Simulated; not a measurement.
# SiCl3 (built on the sites of a database entry of SnI3): a soft mode frozen in

Aim: this structure of SiCl3 (built on the sites of a database entry of SnI3) is to be tested for unstable modes, and one is followed downhill.

Program: an electronic-structure code. Level of theory: DFT PBE, scalar-relativistic, plane waves, norm-conserving pseudopotentials. Results are calculated unless marked as measured.

The structure was built from a prototype and need not be the compound's stable phase.

## (1) Set-up

It takes space group Pm-3m (No. 221, cubic). The conventional cell has a = 4.735 Å, b = 4.735 Å, c = 4.735 Å, α = 90.00°, β = 90.00°, γ = 90.00°. Si has 6 Cl at 2.37 Å nearest. Cl has 2 Si at 2.37 Å nearest. Farther neighbours and most contacts between anions are not listed.

## (2) Response at finite wavevector

The cell comes from relaxations at this level that are not shown. Stability and thermal properties need the whole zone. Linear response on a 2×2×2 q mesh gives force constants as far as a supercell of that size would.

Contents of input.yaml:

```yaml
crystal:
  lattice:
    - [4.7349396865, 0.0, 0.0]
    - [0.0, 4.7349396865, 0.0]
    - [0.0, 0.0, 4.7349396865]
  atoms:
    - { symbol: Si, position: [0.0, 0.0, 0.0] }
    - { symbol: Cl, position: [0.5, 0.0, 0.0] }
    - { symbol: Cl, position: [0.0, 0.0, 0.5] }
    - { symbol: Cl, position: [0.0, 0.5, 0.0] }
kpoints:
  mp_grid: { grid: [10, 10, 10] }
hamiltonian:
  xc: pbe
  pseudopotentials: { kind: nc }
scf:
  occupations: { method: methfessel_paxton, width: 0.2 }
output:
  eigenvalues: true
phonons:
  method: dfpt
  qmesh: [2, 2, 2]
  temperatures: { t_max: 1000, t_step: 50 }
  qpath:
    path:
      - [[0.0, 0.0, 0.0], [0.0, 0.5, 0.0], [0.5, 0.5, 0.0], [0.0, 0.0, 0.0], [0.5, 0.5, 0.5], [0.0, 0.5, 0.0]]
      - [[0.5, 0.5, 0.5], [0.5, 0.5, 0.0]]
    npoints: 10
```

On the command line:

```console
dft run input.yaml --threads 4 --pin off --max-ram 14336MiB --backend cpu --events-out ev --progress --plain --runs-dir out
```

Numbers of over 12 decimals in the logs are rounded to 6 here.

Output:

```text
Engine: dft, aarch64-unknown-linux-gnu
Pseudopotentials: kind: nc
Pseudopotential: Si, nc, valence charge 4, recommended cutoff 489.804952 eV (normal), Si.nc.paw
Pseudopotential: Cl, nc, valence charge 7, recommended cutoff 789.130201 eV (normal), Cl.nc.paw (PseudoDojo's, or run here from an input of PseudoDojo's: the run reads no file of this project's for it)
Functional definition: PBE
  parameter kappa = 0.804
  parameter beta = 0.066725
  exchange = pbe_x(kappa = kappa, mu = beta*pi^2/3)
  correlation = pbe_c(beta = beta)
Crystal: 4 atoms, lattice volume = 106.156 Å³
Basis set: ecut = 789.130201 eV, 5377 PW (Γ), exchange–correlation on 90×90×90 points (8 copies of the dense FFT grid, shifted against one another)
Bands: 17, of which v1, the nominal top of the filled ones, is band 13 counted from 1 (12 counted from 0)
Symmetry: 48 space group operations
k-points: 56 of 1000
Non-local potential: Si, projectors of the file, l = 0: 2, l = 1: 2, l = 2: 2
Non-local potential: Cl, projectors of the file, l = 0: 2, l = 1: 2, l = 2: 2
Initial density: superposition of atomic densities (chi_scale 0.1, normalization cell, long waves kept (reshape's long-wave potential 0.02 eV rms))
Initial wavefunctions: pseudopotential atomic-orbital guess
Functional: x = pbe(κ = 0.804, μ = 0.219515), c = pbe(β = 0.066725)
SCF iter   1: F=—  HF=-1456.343293 eV  |F-HF|=—  |Δ(HF+E_count)|=         —  Δρ=2.07e-2  dr2=4.44e-1  ethr=3.10e-3  ⟨swp⟩=8.9  Hψ=6651  notcnv=0
preconditioner: auto → Resta (q_TF=auto, 2.144 Å⁻¹)  ε∞=3.4  [insulator: Δε(μ)=0.179 eV  Ē_g=11.630 eV  σ=0.200 eV  W_gap=0.52  n_scr=18 (ndim 8)  ℏωp=18.0 eV  f_vac=0.143  D(μ)=0.53/eV (n_scr^D=0)  ε∞_Penn≈3.4]
SCF iter   2: F=—  HF=-1456.248477 eV  |F-HF|=—  |Δ(HF+E_count)|=   9.48e-2  S|Δr|=    0.00e0  Δρ=1.01e-2  dr2=6.69e-2  ethr=1.77e-3  ⟨swp⟩=2.8  Hψ=1855  notcnv=0
preconditioner: auto → none  [metal: Δε(μ)=0.064 eV  Ē_g=11.456 eV  σ=0.200 eV  W_gap=0.27  n_scr=18 (ndim 8)  ℏωp=18.0 eV  f_vac=0.152  D(μ)=0.55/eV (n_scr^D=0)]
SCF iter   3: F=—  HF=-1456.247313 eV  |F-HF|=—  |Δ(HF+E_count)|=   1.16e-3  S|Δr|=    0.00e0  Δρ=2.00e-3  dr2=3.42e-3  ethr=2.67e-4  ⟨swp⟩=2.5  Hψ=1586  notcnv=0
SCF iter   4: F=—  HF=-1456.247741 eV  |F-HF|=—  |Δ(HF+E_count)|=   4.27e-4  S|Δr|=    0.00e0  Δρ=2.54e-4  dr2=4.06e-5  ethr=1.37e-5  ⟨swp⟩=2.1  Hψ=1541  notcnv=0
SCF iter   5: F=—  HF=-1456.247792 eV  |F-HF|=—  |Δ(HF+E_count)|=   5.14e-5  S|Δr|=    0.00e0  Δρ=6.77e-5  dr2=2.50e-6  ethr=1.62e-7  ⟨swp⟩=2.4  Hψ=1642  notcnv=0
SCF iter   6: F=—  HF=-1456.247772 eV  |F-HF|=—  |Δ(HF+E_count)|=   2.05e-5  S|Δr|=    0.00e0  Δρ=3.06e-6  dr2=7.80e-9  ethr=9.99e-9  ⟨swp⟩=2.2  Hψ=1529  notcnv=0  defer=10
SCF iter   7: F=—  HF=-1456.247772 eV  |F-HF|=—  |Δ(HF+E_count)|=   7.40e-9  S|Δr|=    0.00e0  Δρ=8.32e-7  dr2=7.69e-10  ethr=3.12e-11  ⟨swp⟩=2.6  Hψ=1692  notcnv=0  defer=11
SCF iter   8: F=—  HF=-1456.247772 eV  |F-HF|=—  |Δ(HF+E_count)|=  7.28e-11  S|Δr|=    0.00e0  Δρ=8.68e-8  dr2=1.14e-11  ethr=3.08e-12  ⟨swp⟩=2.4  Hψ=1640  notcnv=0  defer=11
SCF iter   9: F=-1456.247772 eV  HF=-1456.247772 eV  |F-HF|=2.27e-13  |Δ(HF+E_count)|=  4.55e-13  S|Δr|=    0.00e0  Δρ=1.73e-8  dr2=4.22e-13  ethr=1.00e-12  ⟨swp⟩=10.4  Hψ=6122  notcnv=0
SCF 1 converged in 9 iterations: F = -1456.247772 eV  dr2 = 4.22e-13
phonons: the bands overlap, so this run is a metal and interpolates without the dipole-dipole term. If the crystal is really an insulator or semiconductor, its LO-TO splitting is missing
NSCF: frozen V_eff on 56 k-points
WARN: eigensolver did not converge in 4 slots of this pass, the one above among them; of largest residual over every band (k=25): 1 band(s) unlocked (lowest unlocked band 16, counted from 0; max residual 5.93e-2 eV among the unlocked bands, 5.93e-2 eV over every band); of lowest unlocked band (k=5): band 16
NSCF: frozen V_eff on 216 k-points
DFPT response loops at q = (0, 0, 0) (fractional): preconditioner auto → none (partly filled bands, converged f_vac=0.166); β = 0.50; Broyden in place of MSR1
NSCF: frozen V_eff on 432 k-points
DFPT response loops at q = (0, 0, -0.5) (fractional): mixed as the last ones told, above
NSCF: frozen V_eff on 432 k-points
DFPT response loops at q = (0, -0.5, -0.5) (fractional): mixed as the last ones told, above
NSCF: frozen V_eff on 432 k-points
DFPT response loops at q = (-0.5, -0.5, -0.5) (fractional): mixed as the last ones told, above
SCF converged after 9 iterations
Stability not checked: this state was not tested for a lower state beside it, because cold or Methfessel-Paxton smearing, or corrected tetrahedra, fill the levels in a way that the test cannot read (fill_not_monotonic; see scf.lower_state_search)
Free energy (F): -1456.247772 eV
Harris-Foulkes:  -1456.247772 eV  (|F-HF|=2.27e-13)
Internal energy: -1456.251098 eV  (E = F + TS)
E sigma→0 (E₀):  -1456.248603 eV
Entropy (-TS):   0.003326 eV (0.832 meV/atom)
Fermi energy:    2.208242 eV
--- Per-component energies (eV) ---
  E_band       = -104.240890
  E_kinetic    = 495.764640
  E_local      = -1078.907841  (includes V_loc(G=0)·N_el)
  E_nonlocal   = 201.003228
  E_hartree    = 321.116497
  E_xc         = -407.071758
  E_vxc        = -364.333912  (∫ρ·V_xc dr)
  E_ewald      = -988.155865
  E_smearing   = 0.003326  (= −TS)
  E_closure    = -0.000000  (closes the sum)
  Σ components = -1456.247772   (vs F -1456.247772, Δ=0.00e0)
--- Band table (eV; the first three rows and the last of 56) ---
  k-point 0: bands = [... 9 lower, 0.1529, 0.2364, 0.2364, 0.2364, 7.6351, 8.3154, 8.3154, 8.3154]
  k-point 1: bands = [... 9 lower, 0.1330, 0.2171, 0.2171, 0.2708, 7.7575, 8.3358, 8.4505, 8.4505]
  k-point 2: bands = [... 9 lower, 0.0815, 0.2083, 0.2083, 0.4568, 8.0896, 8.3908, 8.6582, 8.8154]
  k-point 55: bands = [... 9 lower, 1.0673, 1.0673, 1.0673, 4.1168, 4.1168, 4.1168, 6.3148, 8.3704]
--- Phonons (Γ-DFPT): 3 representative perturbations + reference (Σ response iterations 7) ---
  ASR residual: 4.292e-5 → 0.000e0 eV/Å²; symmetrization residual: 1.095e-6 eV/Å²
  ASR residual per site (eV/Å²): 4.29e-5 2.37e-5 2.37e-5 2.37e-5
  Γ frequencies (cm⁻¹): -258.25 -258.25 -258.25 0.00 0.00 0.00 89.29 89.29 89.29 188.42 188.42 188.42
--- Phonons (arbitrary-q DFPT): 4 irreducible q on the 2×2×2 mesh ---
  q = [0.0000, 0.0000, 0.0000] (star 1, of the zone-centre solve; hermiticity 4.31e-7, symmetrization 1.07e-14): -258.25 -258.25 -258.25 -0.00 0.00 0.00 89.29 89.29 89.29 188.42 188.42 188.42
  q = [0.0000, 0.0000, -0.5000] (star 3, 7 solved perturbations in 1332 linear systems a pass and spin channel, the states on 216 of 1000 k-point pairs; hermiticity 3.23e-7, symmetrization 4.34e-14, the responses' own estimated error 7.6e-5 eV/Å²): -252.59 -252.59 63.09 63.69 63.69 101.89 101.89 111.54 127.77 176.81 176.81 300.35
  q = [0.0000, -0.5000, -0.5000] (star 3, 7 solved perturbations in 1332 linear systems a pass and spin channel, the states on 216 of 1000 k-point pairs; hermiticity 1.62e-7, symmetrization 3.53e-14, the responses' own estimated error 7.7e-5 eV/Å²): -247.34 -48.08 43.00 96.87 96.87 100.74 100.74 137.36 141.68 162.34 318.69 318.69
  q = [-0.5000, -0.5000, -0.5000] (star 1, 3 solved perturbations in 468 linear systems a pass and spin channel, the states on 216 of 1000 k-point pairs; hermiticity 2.18e-13, symmetrization 1.05e-13, the responses' own estimated error 7.3e-5 eV/Å²): -241.28 -49.66 -49.66 -49.66 123.23 123.23 130.72 130.72 130.72 327.34 327.34 327.34
  sum rule: each row above includes the acoustic sum rule's correction from the zone centre's row sums; it moved no ω² by more than (0.64 cm⁻¹)²
  mesh force constants: q→R imaginary residual 8.37e-47; ASR residual 4.292e-5 → 0.000e0 eV/Å²; symmetrization residual 7.994e-15 eV/Å²
  interpolated dispersion: 62 rows × 12 modes
  density of states and harmonic sums: on the 14×14×14 q-mesh, interpolated from the force constants of a 2×2×2 supercell (no non-analytic term)
  largest difference from the sums on the solved wave vectors: F 4.73e-2 eV, S 4.92e-5 and C_V 1.10e-5 eV/K
  zero-point energy: 0.080869 eV/cell   skipped modes (ω ≤ 0): 336, of them read as no rigid motion or as one in doubt: 333 (2.722e0 modes/cell left out, lowest -258.25 cm⁻¹)   left out of the sums: 2.27e-1 of the cell's modes: C_V's classical limit lies that fraction below 3 k_B per atom; for a crystal, a wire or a layer, F and S can be off by more, and a phonons.interpolated_qmesh denser along its periods is the remedy for the sampling
```

Run time: 4.6 min. Hardware: 4 threads of Arm Neoverse V1, shared host; peak memory 2.2 GiB.

This step gave:

* volume per atom: 26.54 Å³
* gap on the k-mesh: 0 eV
* sum-rule residual before enforcement: 4.29e-5 eV/Å²
* lowest frequency on the path: -258.2 cm⁻¹
* point group: m-3m
* highest frequency on the path or at a solved wavevector: 327.3 cm⁻¹
* highest optical mode at the zone centre (no LO-TO term): 188.4 cm⁻¹
* lowest optical zone-centre mode: -258.2 cm⁻¹
* lowest mode on the q mesh (acoustic modes at Γ apart): -258.2 cm⁻¹

Frequencies (cm⁻¹) solved at each irreducible wavevector; negative means imaginary. Frequencies by wavevector, by row:

```csv
q in reciprocal lattice units,star,mode 1,mode 2,mode 3,mode 4,mode 10,mode 11,mode 12
0 0 0,1,-258.2,-258.2,-258.2,0,188.4,188.4,188.4
0 0 -0.5,3,-252.6,-252.6,63.1,63.7,176.8,176.8,300.4
0 -0.5 -0.5,3,-247.3,-48.1,43,96.9,162.3,318.7,318.7
-0.5 -0.5 -0.5,1,-241.3,-49.7,-49.7,-49.7,327.3,327.3,327.3
```

Interpolated from a 2×2×2 q mesh. Phonon branches along the path, in cm⁻¹:

| point | branch 1 | branch 2 | branch 3 | branch 4 | branch 9 | branch 10 | branch 11 | branch 12 |
| --- | --- | --- | --- | --- | --- | --- | --- | --- |
| Γ | -258 | -258 | -258 | 0 | 89 | 188 | 188 | 188 |
| halfway | -255 | -255 | -121 | 48 | 135 | 183 | 183 | 201 |
| X | -253 | -253 | 63 | 64 | 128 | 177 | 177 | 300 |
| halfway | -250 | -119 | 24 | 84 | 132 | 170 | 213 | 310 |
| M | -247 | -48 | 43 | 97 | 142 | 162 | 319 | 319 |
| halfway | -253 | -127 | -111 | 58 | 139 | 177 | 202 | 210 |
| Γ | -258 | -258 | -258 | 0 | 89 | 188 | 188 | 188 |
| halfway | -158 | -103 | -103 | 50 | 137 | 200 | 217 | 217 |
| R | -241 | -50 | -50 | -50 | 131 | 327 | 327 | 327 |
| halfway | -171 | -92 | 14 | 49 | 132 | 212 | 224 | 316 |
| X | -253 | -253 | 63 | 64 | 128 | 177 | 177 | 300 |
| jump to R | -241 | -50 | -50 | -50 | 131 | 327 | 327 | 327 |
| halfway | -197 | -49 | 40 | 40 | 136 | 224 | 323 | 323 |
| M | -247 | -48 | 43 | 97 | 142 | 162 | 319 | 319 |

Symmetry leaves 4 wavevectors to solve. The lowest mode among them, the acoustic zeros apart, lies at Γ and is imaginary, 258.2i cm⁻¹, so the energy falls along it.

## (3) The mode frozen in, largest atomic shift 0 Å

The mode followed lies at Γ with frequency 258.2i cm⁻¹ and is 3-fold degenerate, the softest among the wavevectors solved. At small amplitude the distorted cell has space group no. 38 by a symmetry search on the positions. The undistorted cell that holds it gives the zero of energy on the same k mesh.

input.yaml, the sections that differ from step 2:

```yaml
output:
  forces: true
  stress: true
  eigenvalues: true
# crystal, kpoints, hamiltonian, scf: as in step 2
# phonons: removed
```

Output:

```text
[...]
Crystal: 4 atoms, lattice volume = 106.156 Å³
Basis set: ecut = 789.130201 eV, 5377 PW (Γ), exchange–correlation on 90×90×90 points (8 copies of the dense FFT grid, shifted against one another)
Bands: 17, of which v1, the nominal top of the filled ones, is band 13 counted from 1 (12 counted from 0)
Symmetry: 48 space group operations
[...]
k-points: 56 of 1000
[...]
P = ⅓ Tr σ = 0.0067 GPa (0.067 kbar)
--- Band table (eV; the first three rows and the last of 56) ---
  k-point 0: bands = [... 9 lower, 0.1529, 0.2364, 0.2364, 0.2364, 7.6351, 8.3154, 8.3154, 8.3154]
  k-point 1: bands = [... 9 lower, 0.1330, 0.2171, 0.2171, 0.2708, 7.7574, 8.3358, 8.4505, 8.4505]
  k-point 2: bands = [... 9 lower, 0.0815, 0.2083, 0.2083, 0.4568, 8.0896, 8.3908, 8.6583, 8.8155]
  k-point 55: bands = [... 9 lower, 1.0673, 1.0673, 1.0673, 4.1169, 4.1169, 4.1169, 6.3149, 8.3704]
[key lines of the parts left out:]
SCF converged after 6 iterations
Free energy (F): -1456.247772 eV
Fermi energy:    2.208295 eV
```

Wall time 3.3 s (4 threads); peak memory 0.54 GiB.

This run has no spin polarisation although its electron count is odd.

Numbers from this step:

- pressure: 0.006681 GPa
- energy from the undistorted cell: 0 meV/atom

## (4) The mode frozen in, largest atomic shift 0.32 Å

The atoms are moved along the unstable eigenvector, the largest shift by 0.32 Å, with the cell fixed.

input.yaml, the sections that differ from step 3:

```yaml
crystal:
  lattice:
    - [4.7349396865, 0.0, 0.0]
    - [0.0, 4.7349396865, 0.0]
    - [0.0, 0.0, 4.7349396865]
  atoms:
    - { symbol: Si, position: [0.0, -0.0477881842, -0.0477881842] }
    - { symbol: Cl, position: [0.5, 0.0084192346, 0.0084192346] }
    - { symbol: Cl, position: [0.0, 0.0084192346, 0.521021366] }
    - { symbol: Cl, position: [0.0, 0.521021366, 0.0084192346] }
# kpoints, hamiltonian, scf, output: as in step 3
```

Output:

```text
[...]
Crystal: 4 atoms, lattice volume = 106.156 Å³
Basis set: ecut = 789.130201 eV, 5377 PW (Γ), exchange–correlation on 90×90×90 points (8 copies of the dense FFT grid, shifted against one another)
Bands: 17, of which v1, the nominal top of the filled ones, is band 13 counted from 1 (12 counted from 0)
Symmetry: 4 space group operations
[...]
P = ⅓ Tr σ = 3.6309 GPa (36.309 kbar)
--- Band table (eV; the first three rows and the last of 186) ---
  k-point 0: bands = [... 9 lower, -0.0354, 0.1339, 0.2841, 0.2965, 7.4612, 7.7111, 7.9289, 8.6189]
  k-point 1: bands = [... 9 lower, 0.0036, 0.1062, 0.2694, 0.3709, 7.5827, 7.7740, 8.0462, 8.7068]
  k-point 2: bands = [... 9 lower, 0.0107, 0.0652, 0.2646, 0.6554, 7.9131, 7.9154, 8.3273, 8.9794]
  k-point 185: bands = [... 9 lower, 0.7829, 1.0017, 1.0455, 4.6338, 4.8440, 5.2939, 6.7035, 8.1915]
[key lines of the parts left out:]
SCF converged after 9 iterations
Free energy (F): -1456.459534 eV
Fermi energy:    2.558581 eV
```

The job ended after 18 s (4 threads; peak memory 0.81 GiB).

This step gave:

- pressure: 3.631 GPa
- energy from the undistorted cell: -52.77 meV/atom

The energy, extrapolated to zero smearing, is -52.77 meV/atom against the undistorted cell.

The run ends at a pressure of 3.63 GPa, with forces up to 0.60 eV/Å.

## (5) Energy along the mode, all amplitudes (two of the runs are shown above)

An imaginary frequency means negative curvature, so the energy should fall and then rise again as anharmonic terms take over.

Numbers from this step:

| Quantity | Value |
| --- | --- |
| depth at the lowest point sampled | 52.77 meV/atom |
| largest atomic shift at that point | 0.32 Å |

Energy from the parent against largest atomic shift:

```csv
largest atomic shift (Å),energy from the parent (meV/atom)
0.000,0
0.040,-1.80
0.080,-7.01
0.140,-19.8
0.220,-40.3
0.320,-52.8
0.450,2.53
0.600,253
```

Displacement at unit largest shift by atom:

```csv
atom,x (Å),y (Å),z (Å),size
Si1,0.000,-0.707,-0.707,1.000
Cl2,0.000,0.125,0.125,0.177
Cl3,0.000,0.125,0.311,0.335
Cl4,0.000,0.311,0.125,0.335
```

The lowest of the steps tried is at 0.32 Å, 52.8 meV/atom below the parent; the bottom of the well need not coincide with a step.

(Part 1 of 3 ends here.)

[Logs are printed without paths, hosts, clocks, repeated set-up lines and the standing remarks that a program may print on its own settings, such as how far it seeks lower states.]

[Hosts, paths, dates, database ids (printed as entryN), source tags and the programs' standing remarks are cut or masked in the printed files.]
